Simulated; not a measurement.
# How settings change the result for liquid Al at 1500 K (239 atoms), part 2 of 2

One fixed geometry of liquid Al at 1500 K (239 atoms) is solved on a ladder of settings. A setting counts as converged where the r.m.s. difference of forces stays under 1 % of the r.m.s. force.

Kohn-Sham DFT, PBE, PAW (set soft_2), plane waves.

The cell: 239 Al. The network of bonds at the start is that of the classical potential that made the cell. Sampling is at Γ alone, for a cell whose shortest periodic width is 17 Å.

So far. Step 10 (Support functions high): Forces differ from the reference by 0.21 meV/Å r.m.s., 0.022 % of their size, well within a tolerance of 1 %; the energy by -0.60 meV/atom. It took 11 min and 18 cycles; the reference's time can't be set against it, since the two runs asked for unlike analyses. Step 11 (Changed: basis.ecutrho_ratio = 8): Forces differ from the reference by 0.001 meV/Å r.m.s., 1.0e-4 % of their size. The change had no effect here: energy, forces and cycles are those of the reference.

## 13. What the reference run shows

The comparisons rest on this run, so its electronic structure is set out here.

Neighbours are counted within 3.73 Å (Al-Al).

Length of the force by element and coordination:

| element | coordination | atoms | mean length of the force (eV/Å) | spread | least | most |
| --- | --- | --- | --- | --- | --- | --- |
| Al | all | 239 | 1.44 | 0.908 | 0.159 | 5.69 |
| Al | 8 | 7 | 1.25 | 0.710 | 0.314 | 2.48 |
| Al | 9 | 24 | 1.38 | 0.837 | 0.453 | 4.22 |
| Al | 10 | 50 | 1.38 | 0.787 | 0.172 | 3.04 |
| Al | 11 | 71 | 1.41 | 0.761 | 0.196 | 3.66 |
| Al | 12 | 55 | 1.55 | 1.00 | 0.159 | 4.34 |
| Al | 13 | 27 | 1.53 | 1.13 | 0.354 | 5.69 |
| Al | 14 | 5 | 1.35 | 1.67 | 0.294 | 4.67 |

The mean of these charges, 0.037 e, is only the charge that the projection spills.

Löwdin charges by element and coordination (they lack the spilled electrons, 0.037 e an atom on average):

| element | coordination | atoms | mean charge (e) | spread | least | most |
| --- | --- | --- | --- | --- | --- | --- |
| Al | all | 239 | 0.0369 | 0.0565 | -0.144 | 0.176 |
| Al | 8 | 7 | 0.0267 | 0.0656 | -0.0779 | 0.139 |
| Al | 9 | 24 | 4.0e-4 | 0.044 | -0.0607 | 0.119 |
| Al | 10 | 50 | 0.0105 | 0.0665 | -0.144 | 0.138 |
| Al | 11 | 71 | 0.0364 | 0.048 | -0.0941 | 0.132 |
| Al | 12 | 55 | 0.0554 | 0.0437 | -0.0589 | 0.151 |
| Al | 13 | 27 | 0.073 | 0.044 | -0.0298 | 0.176 |
| Al | 14 | 5 | 0.101 | 0.023 | 0.06 | 0.127 |

Density of states as counts of states in windows of 0.5 eV (from the Fermi level), total and the larger projections:

| from (eV) | to (eV) | total | Al p | Al s |
| --- | --- | --- | --- | --- |
| -10 | -9.5 | 10.3 | 3.9 | 6.3 |
| -9.5 | -9 | 16.4 | 7.6 | 8.8 |
| -9 | -8.5 | 16.5 | 8.4 | 8.1 |
| -8.5 | -8 | 17.0 | 9.5 | 7.5 |
| -8 | -7.5 | 27.1 | 15.9 | 11.1 |
| -7.5 | -7 | 32.1 | 19.2 | 12.7 |
| -7 | -6.5 | 28.5 | 17.4 | 11.0 |
| -6.5 | -6 | 20.6 | 12.6 | 7.9 |
| -6 | -5.5 | 33.3 | 20.4 | 12.7 |
| -5.5 | -5 | 41.1 | 25.7 | 15.2 |
| -5 | -4.5 | 40.6 | 26.0 | 14.3 |
| -4.5 | -4 | 38.2 | 25.3 | 12.6 |
| -4 | -3.5 | 37.3 | 25.4 | 11.6 |
| -3.5 | -3 | 44.8 | 31.6 | 12.8 |
| -3 | -2.5 | 51.9 | 38.1 | 13.3 |
| -2.5 | -2 | 39.3 | 29.7 | 9.1 |
| -2 | -1.5 | 39.1 | 29.5 | 9.0 |
| -1.5 | -1 | 60.6 | 43.9 | 15.5 |
| -1 | -0.5 | 57.5 | 41.2 | 14.8 |
| -0.5 | 0 | 57.7 | 41.4 | 14.3 |
| 0 | 0.5 | 57.1 | 40.3 | 14.4 |
| 0.5 | 1 | 59.9 | 41.9 | 15.0 |
| 1 | 1.5 | 53.8 | 37.2 | 13.1 |
| 1.5 | 2 | 44.3 | 31.2 | 9.7 |
| 2 | 2.5 | 52.6 | 37.4 | 10.5 |
| 2.5 | 3 | 66.8 | 46.7 | 13.4 |

Between -11 and -10 eV lie 3 more states.

The levels nearest the highest filled one (over half full), pooled over k-points and spins:

| level less the highest filled one (eV) | occupation |
| --- | --- |
| -0.0739 | 1.84 |
| -0.0575 | 1.72 |
| -0.0385 | 1.55 |
| -0.0342 | 1.51 |
| -0.0173 | 1.35 |
| 0 | 1.18 |
| 0.0177 | 0.998 |
| 0.0268 | 0.911 |
| 0.0554 | 0.653 |
| 0.063 | 0.592 |
| 0.0805 | 0.464 |
| 0.115 | 0.268 |

Electrostatic potential energy in the ab plane at fractional z = 0.083, with atoms of Al within 0.2 Å of it. With pseudopotentials it is smooth inside the atoms' cores, unlike the true potential.

Ten even steps from '0' (-12 eV) to '9' (9 eV), each cell a mean:
```
9999850241068741014774112589999999876688752126899
9999873111478852125888888876789999888999741025899
7899998878899998888888887301016874222589877677766
1489986445789999999888887104204740352068999884121
0288850130168777887545788743358862121354557872044
4799861121378777775323689999999988777402302787433
8999986556888778888767899999986446788402312787777
6898532358863222589999999999861000488865467741212
4886013016730340179999888889873113689999998711530
7997411147863222589998766789987778899888999853224
9999887789998877778999877789864336888666788777788
8888987545789986557899988999740003788767764213688
8788872021158987778998766789875346899999862001588
8889872021168999999973121158886323688989886556788
2368987656789999999971143038884000265333578998742
4117888878999998889986433579987534650253048998303
2147885222588852224789999999988778873121168998621
7777651010168601530489999999741124788767899999987
8742344323588842113689877888500301689999999999999
9865578888999877678998754578752235899999999998889
8888899999997311247999876789999899999999998631126
7888899999984035106899988999999998743357998205511
8998898888987411147886434789999986114304888621125
9999974212588875567861010279999997202115888777889
```
Columns run along a (16.8 Å; values clipped at the 3rd and 97th percentile), rows up along b (16.8 Å). Atoms in or near the plane, at fractional coordinates: Al at (0.93, 0.09), Al at (0.74, 0.04), Al at (0.81, 0.74), Al at (0.30, 0.09), Al at (0.99, 0.34), Al at (0.78, 0.33), Al at (0.48, 0.40), Al at (0.97, 0.81), Al at (0.16, 0.79), Al at (0.33, 0.26), Al at (0.71, 0.84), Al at (0.28, 0.64), Al at (0.94, 0.64).

Valence density in the ab plane at fractional z = 0.083, with atoms of Al within 0.2 Å of it. It is the smooth field of the valence electrons, not physical close to the nuclei.

Ten even steps from '0' (0.02 e/Å³) to '9' (0.34 e/Å³), each cell a mean:
```
0012354212455565456665444431000001233334455444311
1112345434433344445444444443221111222223455555321
3322223443221122333333345542245444433433345565544
4432233444432222233455556631257774212564333455433
3433344223665433455666544443444454346997544455311
4322355323665544556555432222222233457963235545544
3212346654444555444333221111234444444542235555554
4323445565555445432111111123455334432233445564334
5445422356664113431111223333355544321111223442113
4334433344444456532112344433334554322222222344444
3322333332223456542222345433345555433344444444443
4443334433333345543222344333455555543445666545555
5544445322443333332223454433357886432223455435655
4433345433432111111234433444457876543322334444444
4543345665321000011234211354456545787544433333454
1355444554211112222233433332234456787312343223432
3565556554433344444322111111123454455333432112333
4566788533565552113421111112344445433343210000123
2455799755544454444432222334552235432222110000001
2345554332222345553222333444444344322222111122222
4444322110113444443222233322111122223322223443345
6443322111124311244222233210000012344443234531136
4322233333334555664334444310000013321234333554444
1111345544444567765554223421000012332345444555421
```
Columns run along a (16.8 Å), rows up along b (16.8 Å). Atoms in or near the plane, at fractional coordinates: Al at (0.93, 0.09), Al at (0.74, 0.04), Al at (0.81, 0.74), Al at (0.30, 0.09), Al at (0.99, 0.34), Al at (0.78, 0.33), Al at (0.48, 0.40), Al at (0.97, 0.81), Al at (0.16, 0.79), Al at (0.33, 0.26), Al at (0.71, 0.84), Al at (0.28, 0.64), Al at (0.94, 0.64).

Löwdin charges run from -0.14 to +0.18 e, about a mean that is the spilled charge alone. Among metals such projection charges depend strongly on the orbitals used and are no measure of ionicity. Within 0.4 eV of the Fermi level the largest share is Al p (74 % of the projected weight).

## 14. Distances and neighbours

Bonds and neighbours are counted at the geometry of the runs.

Density 2.25 g/cm³, 19.87 Å³ an atom.

Pair distribution function in bins of 0.1 Å:

| r (Å) | total |
| --- | --- |
| 2.05 | 0.00 |
| 2.15 | 0.06 |
| 2.25 | 0.23 |
| 2.35 | 0.65 |
| 2.45 | 1.07 |
| 2.55 | 1.65 |
| 2.65 | 2.11 |
| 2.75 | 1.92 |
| 2.85 | 2.27 |
| 2.95 | 1.93 |
| 3.05 | 1.69 |
| 3.15 | 1.48 |
| 3.25 | 1.29 |
| 3.35 | 0.94 |
| 3.45 | 0.83 |
| 3.55 | 0.87 |
| 3.65 | 0.71 |
| 3.75 | 0.54 |
| 3.85 | 0.78 |
| 3.95 | 0.66 |
| 4.05 | 0.73 |
| 4.15 | 0.77 |
| 4.25 | 0.77 |
| 4.35 | 0.82 |
| 4.45 | 0.75 |
| 4.55 | 1.07 |
| 4.65 | 0.81 |
| 4.75 | 1.04 |
| 4.85 | 1.04 |
| 4.95 | 1.18 |
| 5.05 | 1.26 |
| 5.15 | 1.13 |
| 5.25 | 1.21 |
| 5.35 | 1.16 |
| 5.45 | 1.02 |
| 5.55 | 1.12 |
| 5.65 | 1.11 |
| 5.75 | 0.98 |
| 5.85 | 1.05 |
| 5.95 | 0.94 |
| 6.05 | 1.02 |
| 6.15 | 0.91 |
| 6.25 | 0.94 |
| 6.35 | 1.02 |

Bonds by pair of elements; cutoffs follow the first minimum of g(r), held within bounds set by covalent radii, and pairs that aren't listed don't count as bonded:

| pair A-B | cutoff (Å) | bonds | mean length (Å) | spread (Å) | shortest (Å) | B about A | A about B |
| --- | --- | --- | --- | --- | --- | --- | --- |
| Al-Al | 3.73 | 1317 | 3.02 | 0.36 | 2.15 | 11.0 | 11.0 |

How many atoms have how many bonded neighbours:

| element | mean | 8 | 9 | 10 | 11 | 12 | 13 | 14 |
| --- | --- | --- | --- | --- | --- | --- | --- | --- |
| Al | 11.0 | 7 | 24 | 50 | 71 | 55 | 27 | 5 |

Bond length by coordination (bonds to H left out):

| element | coordination | atoms | mean bond length (Å) |
| --- | --- | --- | --- |
| Al | 8 | 7 | 2.99 |
| Al | 9 | 24 | 2.93 |
| Al | 10 | 50 | 2.99 |
| Al | 11 | 71 | 3.01 |
| Al | 12 | 55 | 3.05 |
| Al | 13 | 27 | 3.1 |
| Al | 14 | 5 | 3.14 |

Counting bonds as in the table, 30 % of Al atoms have 11 bonded neighbours. Bonds at Al atoms with 8 neighbours average 2.99 Å, against 3.14 Å at those with 14.

The surroundings of Al105, which has 12 bonded neighbours where the commonest count for Al is 11, nearest first, numbered as they follow in the input and with coordinates relative to it.

| atom | x | y | z | distance (Å) | bonds | Löwdin charge (e) | Fx | Fy | Fz (eV/Å) |
| --- | --- | --- | --- | --- | --- | --- | --- | --- | --- |
| Al105 | 0.00 | 0.00 | 0.00 | 0.00 | 12 | -0.01 | 0.39 | -0.78 | -0.72 |
| Al128 | -0.80 | 1.30 | 2.02 | 2.53 | 12 | 0.09 | -0.46 | -0.06 | 0.64 |
| Al125 | 1.74 | -0.17 | -2.21 | 2.82 | 12 | 0.07 | 0.12 | 0.03 | -0.10 |
| Al186 | -2.28 | 1.50 | -0.82 | 2.85 | 10 | 0.14 | 0.07 | -0.09 | 0.44 |
| Al237 | -0.99 | -2.70 | -0.07 | 2.88 | 11 | -0.04 | 0.71 | 0.07 | 0.15 |
| Al53 | 2.88 | 0.38 | 1.21 | 3.14 | 11 | 0.01 | -0.46 | -0.48 | -1.23 |
| Al227 | -0.96 | -1.57 | -2.73 | 3.29 | 11 | 0.09 | -0.47 | -0.03 | 0.51 |
| Al203 | 0.24 | 2.98 | -1.44 | 3.31 | 10 | 0.04 | -0.35 | 0.27 | 0.95 |
| Al8 | 1.55 | -2.75 | -1.03 | 3.32 | 11 | 0.01 | 0.21 | 2.31 | -2.15 |
| Al5 | 2.09 | -2.30 | 1.22 | 3.34 | 10 | -0.10 | -1.10 | 1.85 | 2.09 |
| Al122 | -2.78 | -1.48 | 1.13 | 3.34 | 12 | 0.08 | -0.40 | 2.02 | 1.96 |
| Al61 | 1.72 | 2.82 | 1.18 | 3.51 | 12 | 0.09 | 0.44 | 0.45 | -0.80 |
| Al117 | 0.19 | -2.04 | 3.08 | 3.70 | 12 | 0.12 | -0.50 | -0.05 | 0.31 |

The column of bonds counts only the pairs Al-Al within 3.73 Å; other neighbours, such as metal atoms beside each other in a compound, aren't counted, and periodic images can show an atom twice.

## 15. Outcome

```yaml
free_energy_per_atom: -537.0972 eV/atom
pressure: 1.85 GPa
r_m_s_force_component: 0.9834 eV/Å
wall_time_of_the_10_dft_runs: 36 min
```

What this shows: No finished run tests a higher cutoff or a denser k-mesh on its own, so convergence there is open, and in a cell without a clear gap sampling can be the largest error. Of the numerical variants, support functions high (0.022 %) and support functions medium (0.033 %) stay within 1 % of the reference; cutoff 300 eV (1.3 %) and cutoff 200 eV (11 %) lie over 1 %. Dispersion D4 (3.6 %) is in doubt, since the dispersion model switches parameters near this geometry. Basis.ecutrho_ratio = 8 had no effect here: forces stay within 0.002 meV/Å and the energy within 0.002 meV/atom. Among the changes of functional, dispersion, potentials or spin set against this reference that can be judged, functional BLYP moves the forces most, by 97 meV/Å r.m.s. (9.9 %). Left aside here: spin polarised (0.004 meV/Å) and dispersion D4 (36 meV/Å). Differences between support functions and plane waves include what basis error the plane-wave run still has.

18 levels are partly filled, by over 2 % (at Γ alone), as in a metal. Counting bonds as in the table, 30 % of Al atoms have 11 bonded neighbours.

Caveats: In the spin-polarised runs the search for a state of lower energy was switched off. The force components of 0.98 eV/Å r.m.s. come partly from thermal motion and partly from the difference between the classical potential and DFT. The pressure of 1.8 GPa is that of one thermal frame, in which the classical model's bond lengths enter as well as the volume, without the kinetic term.

Measured cost of this study's runs, whether or not they are used above (Al, 239 atoms, k-mesh 1×1×1), all on 4 threads of Arm Neoverse V2, shared host:

| run | level | cutoff | runs | wall time |
| --- | --- | --- | --- | --- |
| SCF and DOS | PBE | 420 eV | 2 | 2.4 to 2.7 min each |
| SCF and DOS | PBE, spin-polarised | 420 eV | 1 | 5.7 min |
| SCF and DOS (altered settings) | PBE | 200 eV | 1 | 50 s |
| SCF and DOS | PBE, medium-accuracy support functions | 420 eV | 1 | 2.8 min |
| SCF and DOS | BLYP | 420 eV | 1 | 2.3 min |
| SCF and DOS | r2SCAN | 500 eV | 1 | 4.7 min |
| SCF and DOS | PBE+D4 | 420 eV | 1 | 2.5 min |
| SCF and DOS (altered settings) | PBE | 300 eV | 1 | 92 s |
| SCF and DOS | PBE, high-accuracy support functions | 420 eV | 1 | 11 min |

[Logs are printed without paths, hosts, clocks, repeated set-up lines and the standing remarks that a program may print on its own settings, such as how far it seeks lower states.]

[Hosts, paths, dates, database ids (printed as entryN), source tags and the programs' standing remarks are cut or masked in the printed files.]
